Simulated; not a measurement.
# AgF (model cell, started as layered BN type), mode at q = (0, -0.5, 0) of 26.3i cm⁻¹, pattern of space group no. 58: energy from the parent against largest atomic shift, fitted and tested on a withheld row

System: AgF (model cell, started as layered BN type), mode at q = (0, -0.5, 0) of 26.3i cm⁻¹, pattern of space group no. 58, 4 Ag and 4 F in the cell. Cell as run: a = 4.102, b = 4.822, c = 7.105 Å, angles 90.0, 90.0, 90.0°, 8 atoms. From the study “What AgF (model cell, started as layered BN type) distorts into”.

Method: DFT PBEsol, scalar-relativistic, plane waves, PAW. Settings shared by all rows: cutoff 420 eV, Methfessel-Paxton occupations, smearing width 0.15 eV. Each path keeps the symmetry of its pattern, so a lower phase may lie along a pattern not tried. The q mesh stands for a supercell only 8.2 Å across, so branches between the solved wavevectors are rough. The starting cell was built on a prototype and not taken from a measurement, so the phase need not exist.

Computed values, one withheld:

```tsv
largest atomic shift (Å)	energy from the parent (meV/atom)
0	0.000
0.04	-0.109
0.08	-0.409
0.14	-1.047
0.22	-1.669
0.32	?
0.45	7.846
```

What energy from the parent should the row at largest atomic shift = 0.32 Å hold? Fit a suitable law to the other rows.

**Law.** Measured from the parent, where it is zero, the energy is expanded in even powers of the amplitude, as for a mode whose two signs are alike. In symbols, E = c2 u² + c4 u⁴ + c6 u⁶, with energy from the parent in meV/atom.

**Fit.** Least squares on 5 rows gives c2 = -67.5976, c4 = 734.431 and c6 = -1033.48.

```tsv
largest atomic shift (Å)	computed	fit	computed − fit
0.04	-0.109	-0.1063	-0.0027
0.08	-0.409	-0.4028	-0.0062
0.14	-1.047	-1.0506	0.0036
0.22	-1.669	-1.6685	-0.0005
0.45	7.846	7.8460	0.0000
```

The quadratic term is negative, so the parent is unstable along this mode; the fit's minimum lies at u = 0.227 Å, 1.67 meV/atom down.

**Prediction.** At largest atomic shift = 0.32 Å the law predicts -0.3306 meV/atom. The computed value is -0.521 meV/atom, 0.1904 below the prediction. The row lies between fitted rows, so this is an interpolation. The miss is 56 times the rms residual of the fit, 0.0034.

So the prediction fails: the law follows the fitted rows but not this one.

Measured cost of this study's runs, whether or not they are used above (PBEsol, AgF, cutoff 420 eV), all on 4 threads of Arm Neoverse V2, shared host:

| run | atoms | k-mesh | q-mesh | runs | wall time |
| --- | --- | --- | --- | --- | --- |
| SCF | 4 | 6×6×4 | – | 1 | 0.74 s |
| cell relaxation | 4 | 12×12×6 | – | 1 | 26 s |
| cell relaxation | 4 | 12×12×8 | – | 2 | 5.7 to 11 s each |
| SCF | 4 | 12×12×8 | – | 1 | 2.4 s |
| DFPT phonons | 4 | 12×12×8 | – | 1 | 88 s |
| DFPT phonons | 4 | 12×12×8 | 2×2×2 | 1 | 6.1 min |
| SCF | 8 | 8×6×6 | – | 7 | 8.7 to 8.9 s each |

[Logs are printed without paths, hosts, clocks, repeated set-up lines and the standing remarks that a program may print on its own settings, such as how far it seeks lower states.]

[Hosts, paths, dates, database ids (printed as entryN), source tags and the programs' standing remarks are cut or masked in the printed files.]
